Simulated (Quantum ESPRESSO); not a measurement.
# MgS (Niningerite): zone-centre phonons, part 4 of 5

Which modes does MgS (Niningerite) have at the zone centre?

Quantum ESPRESSO 7.5; DFT PBEsol, scalar-relativistic, plane waves, GBRV ultrasoft pseudopotentials.

So far. Step 6 (Zone-centre analysis): The rule also moves an optical mode by 0.6 cm⁻¹. Step 8 (Modes along a direction of q (1 0 0)): The field moves one mode, from 243 to 397 cm⁻¹; the others stay.

**10. Zone-centre response, volume × 0.94**

It starts from a fresh copy of the ground state of step 9.

Contents of ph.in:

```
phonons
&INPUTPH
  prefix = 'x'
  outdir = './tmp'
  fildyn = 's.dyn'
  tr2_ph = 1.0d-18
  epsil  = .true.
/
0.000000000000 0.000000000000 0.000000000000
```

On the command line:

```bash
$ OMP_NUM_THREADS=1 mpirun -n 4 ph.x -nk 4 -in ph.in > ph.out
```

The log of the run:

```text
[banners, grids, parts of the stress and lines that vanish by symmetry left out]
[banner, memory and clock lines left out]
Program PHONON v.7.5

     ./tmp/x.save/

     IMPORTANT: XC functional enforced from input :
     Exchange-correlation= PBESOL
                           (   1   4  10   8   0   0   0)
     Any further DFT definition will be discarded
     Please, verify this is what you really want

     G-vector sticks info

     Reading collected, re-writing distributed wavefunctions in ./tmp/

     Number and degeneracy of irreps per q-point
       N         xq(1)         xq(2)         xq(3)   N irreps
       1   0.000000000   0.000000000   0.000000000       2
        3   3

     Calculation of q =    0.0000000   0.0000000   0.0000000

     phonons

     bravais-lattice index     =            2
     lattice parameter (alat)  =       9.5885  a.u.
     unit-cell volume          =     220.3885 (a.u.)^3
     number of atoms/cell      =            2
     number of atomic types    =            2
     kinetic-energy cut-off    =      55.0000  Ry
     charge density cut-off    =     440.0000  Ry
     convergence threshold     =      1.0E-18
     beta                      =       0.7000
     number of iterations used =            4
     Exchange-correlation= PBESOL
                           (   1   4  10   8   0   0   0)

     celldm(1)=    9.58848  celldm(2)=    0.00000  celldm(3)=    0.00000
     celldm(4)=    0.00000  celldm(5)=    0.00000  celldm(6)=    0.00000

     crystal axes: (cart. coord. in units of alat)
               a(1) = ( -0.5000  0.0000  0.5000 )
               a(2) = (  0.0000  0.5000  0.5000 )
               a(3) = ( -0.5000  0.5000  0.0000 )

     reciprocal axes: (cart. coord. in units 2 pi/alat)
               b(1) = ( -1.0000 -1.0000  1.0000 )
               b(2) = (  1.0000  1.0000  1.0000 )
               b(3) = ( -1.0000  1.0000 -1.0000 )

     Atoms inside the unit cell:

     Cartesian axes

     site n.  atom      mass           positions (alat units)
        1  Mg     24.3050   tau(    1) = (    0.00000    0.00000    0.00000  )
        2  S      32.0600   tau(    2) = (   -0.50000    0.50000    0.50000  )

     Computing dynamical matrix for
                    q = (   0.0000000   0.0000000   0.0000000 )

     49 Sym.Ops. (with q -> -q+G )

     G cutoff = 1024.6892  (  34333 G-vectors)     FFT grid: ( 45, 45, 45)
     G cutoff =  512.3446  (  12051 G-vectors)  smooth grid: ( 36, 36, 36)
     number of k points=    29
                       cart. coord. in units 2pi/alat
        k(    1) = (   0.0000000   0.0000000   0.0000000), wk =   0.0039062
        k(    2) = (  -0.1250000   0.1250000  -0.1250000), wk =   0.0312500
        k(    3) = (  -0.2500000   0.2500000  -0.2500000), wk =   0.0312500
        [... further k-points left out ...]

     PseudoPot. # 1 for Mg read from file:
     ./pseudo/Mg.upf
     Pseudo is Ultrasoft, Zval = 10.0
     Using radial grid of  821 points,  7 beta functions with:
                l(1) =   0
                l(2) =   0
                l(3) =   0
                l(4) =   1
                l(5) =   1
                l(6) =   2
                l(7) =   2
     Q(r) pseudized with  8 coefficients,  rinner =    1.200   1.200   1.200
                                                       1.200   1.200

     PseudoPot. # 2 for S  read from file:
     ./pseudo/S.upf
     Pseudo is Ultrasoft + core correction, Zval =  6.0
     Using radial grid of  907 points,  6 beta functions with:
                l(1) =   0
                l(2) =   0
                l(3) =   1
                l(4) =   1
                l(5) =   2
                l(6) =   2
     Q(r) pseudized with  8 coefficients,  rinner =    1.300   1.300   1.300
                                                       1.300   1.300

     Mode symmetry, O_h (m-3m)  point group:

     Electric field:
     Dielectric constant
     Born effective charges as d Force / d E

     Atomic displacements:
     There are    2 irreducible representations

     Representation     1      3 modes -  To be done

     Representation     2      3 modes -  To be done

     Alpha used in Ewald sum =   2.8000

     Electric Fields Calculation

      iter #   1   av.it.:   6.2
      thresh= 1.000E-02 alpha_mix =  0.700 |ddv_scf|^2 =  8.484E-08

      iter #   2   av.it.:  13.3
      thresh= 2.913E-05 alpha_mix =  0.700 |ddv_scf|^2 =  8.595E-09

      iter #   3   av.it.:  12.7
      thresh= 9.271E-06 alpha_mix =  0.700 |ddv_scf|^2 =  9.012E-11

      iter #   4   av.it.:  13.2
      thresh= 9.493E-07 alpha_mix =  0.700 |ddv_scf|^2 =  2.566E-13

      iter #   5   av.it.:  13.6
      thresh= 5.065E-08 alpha_mix =  0.700 |ddv_scf|^2 =  4.059E-15

      iter #   6   av.it.:  13.9
      thresh= 6.371E-09 alpha_mix =  0.700 |ddv_scf|^2 =  1.052E-17

      iter #   7   av.it.:  14.5
      thresh= 3.243E-10 alpha_mix =  0.700 |ddv_scf|^2 =  2.856E-19

     End of electric fields calculation

          Dielectric constant in cartesian axis

          (       5.602757790       0.000000000      -0.000000000 )
          (      -0.000000000       5.602757790      -0.000000000 )
          (       0.000000000       0.000000000       5.602757790 )

          Effective charges (d Force / dE) in cartesian axis without acoustic sum rule applied (asr)

           atom    1  Mg    Mean Z*:        2.25560
      Ex  (        2.25560        0.00000        0.00000 )
      Ey  (        0.00000        2.25560       -0.00000 )
      Ez  (        0.00000        0.00000        2.25560 )
           atom    2  S     Mean Z*:       -2.26667
      Ex  (       -2.26667        0.00000        0.00000 )
      Ey  (        0.00000       -2.26667        0.00000 )
      Ez  (        0.00000       -0.00000       -2.26667 )

          Effective charges Sum: Mean:       -0.01107
             -0.01107        0.00000        0.00000
              0.00000       -0.01107       -0.00000
              0.00000        0.00000       -0.01107

          Effective charges (d Force / dE) in cartesian axis with asr applied:
           atom    1  Mg    Mean Z*:        2.26113
      E*x (        2.26113       -0.00000       -0.00000 )
      E*y (       -0.00000        2.26113       -0.00000 )
      E*z (        0.00000        0.00000        2.26113 )
           atom    2  S     Mean Z*:       -2.26113
      E*x (       -2.26113        0.00000        0.00000 )
      E*y (        0.00000       -2.26113        0.00000 )
      E*z (       -0.00000       -0.00000       -2.26113 )

     Representation #   1 modes #   1   2   3

     Self-consistent Calculation

      iter #   1   av.it.:   6.4
      thresh= 1.000E-02 alpha_mix =  0.700 |ddv_scf|^2 =  1.179E-07

      iter #   2   av.it.:  14.3
      thresh= 3.433E-05 alpha_mix =  0.700 |ddv_scf|^2 =  1.132E-08

      iter #   3   av.it.:  13.1
      thresh= 1.064E-05 alpha_mix =  0.700 |ddv_scf|^2 =  1.990E-10

      iter #   4   av.it.:  13.6
      thresh= 1.411E-06 alpha_mix =  0.700 |ddv_scf|^2 =  2.977E-13

      iter #   5   av.it.:  14.9
      thresh= 5.456E-08 alpha_mix =  0.700 |ddv_scf|^2 =  4.785E-15

      iter #   6   av.it.:  14.2
      thresh= 6.918E-09 alpha_mix =  0.700 |ddv_scf|^2 =  1.233E-17

      iter #   7   av.it.:  15.1
      thresh= 3.512E-10 alpha_mix =  0.700 |ddv_scf|^2 =  4.127E-19

     End of self-consistent calculation

     Convergence has been achieved

     Representation #   2 modes #   4   5   6

     Self-consistent Calculation

      iter #   1   av.it.:   8.1
      thresh= 1.000E-02 alpha_mix =  0.700 |ddv_scf|^2 =  1.830E-06

      iter #   2   av.it.:  13.7
      thresh= 1.353E-04 alpha_mix =  0.700 |ddv_scf|^2 =  3.525E-08

      iter #   3   av.it.:  14.7
      thresh= 1.877E-05 alpha_mix =  0.700 |ddv_scf|^2 =  2.686E-09

      iter #   4   av.it.:  14.3
      thresh= 5.183E-06 alpha_mix =  0.700 |ddv_scf|^2 =  6.194E-11

      iter #   5   av.it.:  14.3
      thresh= 7.870E-07 alpha_mix =  0.700 |ddv_scf|^2 =  5.074E-13

      iter #   6   av.it.:  13.9
      thresh= 7.123E-08 alpha_mix =  0.700 |ddv_scf|^2 =  1.726E-16

      iter #   7   av.it.:  15.1
      thresh= 1.314E-09 alpha_mix =  0.700 |ddv_scf|^2 =  1.304E-17

      iter #   8   av.it.:  14.1
      thresh= 3.611E-10 alpha_mix =  0.700 |ddv_scf|^2 =  2.717E-20

     End of self-consistent calculation

     Convergence has been achieved

     Number of q in the star =    1
     List of q in the star:
          1   0.000000000   0.000000000   0.000000000

          Dielectric constant in cartesian axis

          (       5.602757790       0.000000000      -0.000000000 )
          (      -0.000000000       5.602757790      -0.000000000 )
          (       0.000000000       0.000000000       5.602757790 )

          Effective charges (d Force / dE) in cartesian axis without acoustic sum rule applied (asr)

           atom    1  Mg    Mean Z*:        2.25560
      Ex  (        2.25560        0.00000        0.00000 )
      Ey  (        0.00000        2.25560       -0.00000 )
      Ez  (        0.00000        0.00000        2.25560 )
           atom    2  S     Mean Z*:       -2.26667
      Ex  (       -2.26667        0.00000        0.00000 )
      Ey  (        0.00000       -2.26667        0.00000 )
      Ez  (        0.00000       -0.00000       -2.26667 )

          Effective charges Sum: Mean:       -0.01107
             -0.01107        0.00000        0.00000
              0.00000       -0.01107       -0.00000
              0.00000        0.00000       -0.01107

          Effective charges (d Force / dE) in cartesian axis with asr applied:
           atom    1  Mg    Mean Z*:        2.26113
      E*x (        2.26113       -0.00000       -0.00000 )
      E*y (       -0.00000        2.26113       -0.00000 )
      E*z (        0.00000        0.00000        2.26113 )
           atom    2  S     Mean Z*:       -2.26113
      E*x (       -2.26113        0.00000        0.00000 )
      E*y (        0.00000       -2.26113        0.00000 )
      E*z (       -0.00000       -0.00000       -2.26113 )

     Diagonalizing the dynamical matrix

     q = (    0.000000000   0.000000000   0.000000000 )

 **************************************************************************
     freq (    1) =      -0.417043 [THz] =     -13.911052 [cm-1]
     freq (    2) =      -0.417043 [THz] =     -13.911052 [cm-1]
     freq (    3) =      -0.417043 [THz] =     -13.911052 [cm-1]
     freq (    4) =       8.533097 [THz] =     284.633485 [cm-1]
     freq (    5) =       8.533097 [THz] =     284.633485 [cm-1]
     freq (    6) =       8.533097 [THz] =     284.633485 [cm-1]
 **************************************************************************

     Mode symmetry, O_h (m-3m)  point group:

     freq (   1-   3) =        -13.9  [cm-1]   --> T_1u G_15  G_4- I
     freq (   4-   6) =        284.6  [cm-1]   --> T_1u G_15  G_4- I
```

Run time: 88 s. Hardware: 4 MPI ranks of Arm Neoverse V2, shared host; 5.8 min of CPU time.

This step gave:

* miss of the charge sum rule: 0.01107 e
* largest acoustic frequency at the zone centre before the sum rule: -13.91 cm⁻¹
* highest optical zone-centre mode (no LO-TO term): 284.6 cm⁻¹
* lowest optical zone-centre mode: 284.6 cm⁻¹
* mean high-frequency dielectric constant: 5.603
* largest Born charge in size (third of the trace): 2.267 e

Born charge (rows field, columns displacement), before the sum rule (e), principal values of the symmetric part by kind of site:

```csv
atom,atoms with these values,low,middle,high,mean
Mg1,1,2.26,2.26,2.26,2.26
S2,1,-2.27,-2.27,-2.27,-2.27
```

In full for S2:

```
-2.27  0.00  0.00
 0.00 -2.27  0.00
 0.00  0.00 -2.27
```

High-frequency dielectric tensor:

```
5.60 0.00 0.00
0.00 5.60 0.00
0.00 0.00 5.60
```

The highest optical mode without the LO-TO term lies at 284.6 cm⁻¹.

**11. Self-consistent run for the response, volume × 0.97**

Contents of scf.in:

```
&CONTROL
  calculation = 'scf'
  prefix      = 'x'
  outdir      = './tmp'
  pseudo_dir  = './pseudo'
  tprnfor     = .true.
  tstress     = .true.
/
&SYSTEM
  ibrav       = 2
  celldm(1)   = 9.68941547
  nat         = 2
  ntyp        = 2
  ecutwfc     = 55.0
  ecutrho     = 440.0
  occupations = 'fixed'
  nbnd        = 10
/
&ELECTRONS
  conv_thr         = 1.0d-12
  mixing_beta      = 0.7
  electron_maxstep = 100
/
ATOMIC_SPECIES
 Mg     24.3050  Mg.upf
 S      32.0600  S.upf
ATOMIC_POSITIONS crystal
 Mg     0.000000000   0.000000000   0.000000000
 S      0.500000000   0.500000000   0.500000000
K_POINTS automatic
 8 8 8 0 0 0
```

On the command line:

```bash
$ OMP_NUM_THREADS=1 mpirun -n 4 pw.x -nk 4 -in scf.in > scf.out
```

The log of the run:

```text
[banners, grids, parts of the stress and lines that vanish by symmetry left out]
[banner, memory and clock lines left out]
Program PWSCF v.7.5

[...]
kinetic-energy cutoff     =      55.0000  Ry
     charge density cutoff     =     440.0000  Ry
     scf convergence threshold =      1.0E-12
[...]
Exchange-correlation= SLA  PW   PSX  PSC
                           (   1   4  10   8   0   0   0)
[...]
48 Sym. Ops., with inversion, found
[...]
number of k points=    29
[...]
End of self-consistent calculation
[...]
highest occupied, lowest unoccupied level (ev):     6.6949    9.4881
!    total energy              =    -149.34582713 Ry
[...]
convergence has been achieved in  10 iterations
[...]
atom    1 type  1   force =     0.00000000   -0.00000000    0.00000000
     atom    2 type  2   force =    -0.00000000   -0.00000000    0.00000000
     Total force =     0.000000     Total SCF correction =     0.000000
[...]
total   stress  (Ry/bohr**3)                   (kbar)     P=       25.73
[...]
XML data file, charge density, pseudopotentials, collected wavefunctions
```

The job ended after 5.4 s (4 MPI ranks; 21 s of CPU time).

Numbers from this step:

```yaml
volume_per_atom: 16.85 Å³
pressure: 2.573 GPa
gap_on_the_k_mesh: 2.793 eV
```

**12. Zone-centre response, volume × 0.97**

It starts from a fresh copy of the ground state of step 11.

ph.in is that of step 10.

On the command line:

```bash
$ OMP_NUM_THREADS=1 mpirun -n 4 ph.x -nk 4 -in ph.in > ph.out
```

The log of the run:

```text
[banners, grids, parts of the stress and lines that vanish by symmetry left out]
[banner, memory and clock lines left out]
Program PHONON v.7.5

[...]
Exchange-correlation= PBESOL
                           (   1   4  10   8   0   0   0)
[...]
kinetic-energy cut-off    =      55.0000  Ry
     charge density cut-off    =     440.0000  Ry
     convergence threshold     =      1.0E-18
[...]
Exchange-correlation= PBESOL
                           (   1   4  10   8   0   0   0)
[...]
q = (   0.0000000   0.0000000   0.0000000 )
     49 Sym.Ops. (with q -> -q+G )
     G cutoff = 1046.3768  (  35557 G-vectors)     FFT grid: ( 45, 45, 45)
     G cutoff =  523.1884  (  12507 G-vectors)  smooth grid: ( 36, 36, 36)
     number of k points=    29
[...]
Mode symmetry, O_h (m-3m)  point group:
[...]
Dielectric constant
[...]
End of electric fields calculation
          Dielectric constant in cartesian axis
[...]
Ey  (       -0.00000        2.28509       -0.00000 )
      Ez  (        0.00000        0.00000        2.28509 )
           atom    2  S     Mean Z*:       -2.29553
      Ex  (       -2.29553       -0.00000        0.00000 )
      Ey  (       -0.00000       -2.29553       -0.00000 )
      Ez  (        0.00000       -0.00000       -2.29553 )
          Effective charges Sum: Mean:       -0.01044
[...]
Effective charges (d Force / dE) in cartesian axis with asr applied:
           atom    1  Mg    Mean Z*:        2.29031
[...]
atom    2  S     Mean Z*:       -2.29031
[...]
q = (    0.000000000   0.000000000   0.000000000 )
[...]
freq (    1) =      -0.427267 [THz] =     -14.252102 [cm-1]
     freq (    2) =      -0.427267 [THz] =     -14.252102 [cm-1]
     freq (    3) =      -0.427267 [THz] =     -14.252102 [cm-1]
     freq (    4) =       7.891061 [THz] =     263.217451 [cm-1]
     freq (    5) =       7.891061 [THz] =     263.217451 [cm-1]
     freq (    6) =       7.891061 [THz] =     263.217451 [cm-1]
[...]
Mode symmetry, O_h (m-3m)  point group:
     freq (   1-   3) =        -14.3  [cm-1]   --> T_1u G_15  G_4- I
     freq (   4-   6) =        263.2  [cm-1]   --> T_1u G_15  G_4- I
```

Run time: 84 s. Hardware: 4 MPI ranks.

Numbers from this step:

```
miss of the charge sum rule                                       : 0.01044 e
largest acoustic frequency at the zone centre before the sum rule : -14.25 cm⁻¹
highest optical zone-centre mode (no LO-TO term)                  : 263.2 cm⁻¹
lowest optical zone-centre mode                                   : 263.2 cm⁻¹
mean high-frequency dielectric constant                           : 5.588
largest Born charge in size (third of the trace)                  : 2.296 e
```

Born charge (rows field, columns displacement), before the sum rule (e), principal values of the symmetric part by kind of site:

```csv
atom,atoms with these values,low,middle,high,mean
Mg1,1,2.29,2.29,2.29,2.29
S2,1,-2.30,-2.30,-2.30,-2.30
```

In full for Mg1:

```
2.29 0.00 0.00
0.00 2.29 0.00
0.00 0.00 2.29
```

The highest optical mode without the LO-TO term lies at 263.2 cm⁻¹, -21.4 from the run before.

**13. Self-consistent run for the response, volume × 1.03**

scf.in: that of step 11 with these lines changed.

```diff
@@ -10,3 +10,3 @@
   ibrav       = 2
-  celldm(1)   = 9.68941547
+  celldm(1)   = 9.88521399
   nat         = 2
```

On the command line:

```bash
$ OMP_NUM_THREADS=1 mpirun -n 4 pw.x -nk 4 -in scf.in > scf.out
```

The log of the run:

```text
[banners, grids, parts of the stress and lines that vanish by symmetry left out]
[banner, memory and clock lines left out]
Program PWSCF v.7.5

[...]
kinetic-energy cutoff     =      55.0000  Ry
     charge density cutoff     =     440.0000  Ry
     scf convergence threshold =      1.0E-12
[...]
Exchange-correlation= SLA  PW   PSX  PSC
                           (   1   4  10   8   0   0   0)
[...]
48 Sym. Ops., with inversion, found
[...]
number of k points=    29
[...]
End of self-consistent calculation
[...]
highest occupied, lowest unoccupied level (ev):     5.9997    8.6731
!    total energy              =    -149.34592228 Ry
[...]
convergence has been achieved in  10 iterations
[...]
atom    1 type  1   force =     0.00000000   -0.00000000    0.00000000
     atom    2 type  2   force =    -0.00000000   -0.00000000    0.00000000
     Total force =     0.000000     Total SCF correction =     0.000000
[...]
total   stress  (Ry/bohr**3)                   (kbar)     P=      -21.46
[...]
XML data file, charge density, pseudopotentials, collected wavefunctions
```

It took 6.8 s on 4 MPI ranks.

This step gave:

* volume per atom: 17.89 Å³
* pressure: -2.146 GPa
* gap on the k-mesh: 2.673 eV

**14. Linear response at Γ, volume × 1.03**

It starts from a fresh copy of the ground state of step 13.

ph.in is that of step 12.

On the command line:

```bash
$ OMP_NUM_THREADS=1 mpirun -n 4 ph.x -nk 4 -in ph.in > ph.out
```

The log of the run:

```text
[banners, grids, parts of the stress and lines that vanish by symmetry left out]
[banner, memory and clock lines left out]
Program PHONON v.7.5

[...]
Exchange-correlation= PBESOL
                           (   1   4  10   8   0   0   0)
[...]
kinetic-energy cut-off    =      55.0000  Ry
     charge density cut-off    =     440.0000  Ry
     convergence threshold     =      1.0E-18
[...]
Exchange-correlation= PBESOL
                           (   1   4  10   8   0   0   0)
[...]
q = (   0.0000000   0.0000000   0.0000000 )
     49 Sym.Ops. (with q -> -q+G )
     G cutoff = 1089.0933  (  37509 G-vectors)     FFT grid: ( 48, 48, 48)
     G cutoff =  544.5467  (  13371 G-vectors)  smooth grid: ( 36, 36, 36)
     number of k points=    29
[...]
Mode symmetry, O_h (m-3m)  point group:
[...]
Dielectric constant
[...]
End of electric fields calculation
          Dielectric constant in cartesian axis
[...]
Ey  (       -0.00000        2.34150        0.00000 )
      Ez  (        0.00000       -0.00000        2.34150 )
           atom    2  S     Mean Z*:       -2.35101
      Ex  (       -2.35101       -0.00000       -0.00000 )
      Ey  (       -0.00000       -2.35101        0.00000 )
      Ez  (       -0.00000        0.00000       -2.35101 )
          Effective charges Sum: Mean:       -0.00951
[...]
Effective charges (d Force / dE) in cartesian axis with asr applied:
           atom    1  Mg    Mean Z*:        2.34625
[...]
atom    2  S     Mean Z*:       -2.34625
[...]
q = (    0.000000000   0.000000000   0.000000000 )
[...]
freq (    1) =      -0.500965 [THz] =     -16.710395 [cm-1]
     freq (    2) =      -0.500965 [THz] =     -16.710395 [cm-1]
     freq (    3) =      -0.500965 [THz] =     -16.710395 [cm-1]
     freq (    4) =       6.658692 [THz] =     222.110074 [cm-1]
     freq (    5) =       6.658692 [THz] =     222.110074 [cm-1]
     freq (    6) =       6.658692 [THz] =     222.110074 [cm-1]
[...]
Mode symmetry, O_h (m-3m)  point group:
     freq (   1-   3) =        -16.7  [cm-1]   --> T_1u G_15  G_4- I
     freq (   4-   6) =        222.1  [cm-1]   --> T_1u G_15  G_4- I
```

The job ended after 93 s (4 MPI ranks; 6.1 min of CPU time).

Numbers from this step:

```yaml
miss_of_the_charge_sum_rule: 0.009510 e
largest_acoustic_frequency_at_the_zone_centre_before_the_sum_rule: -16.71 cm⁻¹
highest_optical_zone_centre_mode_no_lo_to_term: 222.1 cm⁻¹
lowest_optical_zone_centre_mode: 222.1 cm⁻¹
mean_high_frequency_dielectric_constant: 5.584
largest_born_charge_in_size_third_of_the_trace: 2.351 e
```

Born charge (rows field, columns displacement), before the sum rule (e), principal values of the symmetric part by kind of site:

```csv
atom,atoms with these values,low,middle,high,mean
Mg1,1,2.34,2.34,2.34,2.34
S2,1,-2.35,-2.35,-2.35,-2.35
```

In full for S2:

```
-2.35  0.00  0.00
 0.00 -2.35  0.00
 0.00  0.00 -2.35
```

The highest optical mode without the LO-TO term lies at 222.1 cm⁻¹, -41.1 from the run before.

(Part 4 of 5 ends here.)

[Host names and launcher messages were left out of these logs when they were recorded.]

[Logs are printed without paths, hosts, clocks, repeated set-up lines and the standing remarks that a program may print on its own settings, such as how far it seeks lower states.]

[Hosts, paths, dates, database ids (printed as entryN), source tags and the programs' standing remarks are cut or masked in the printed files.]
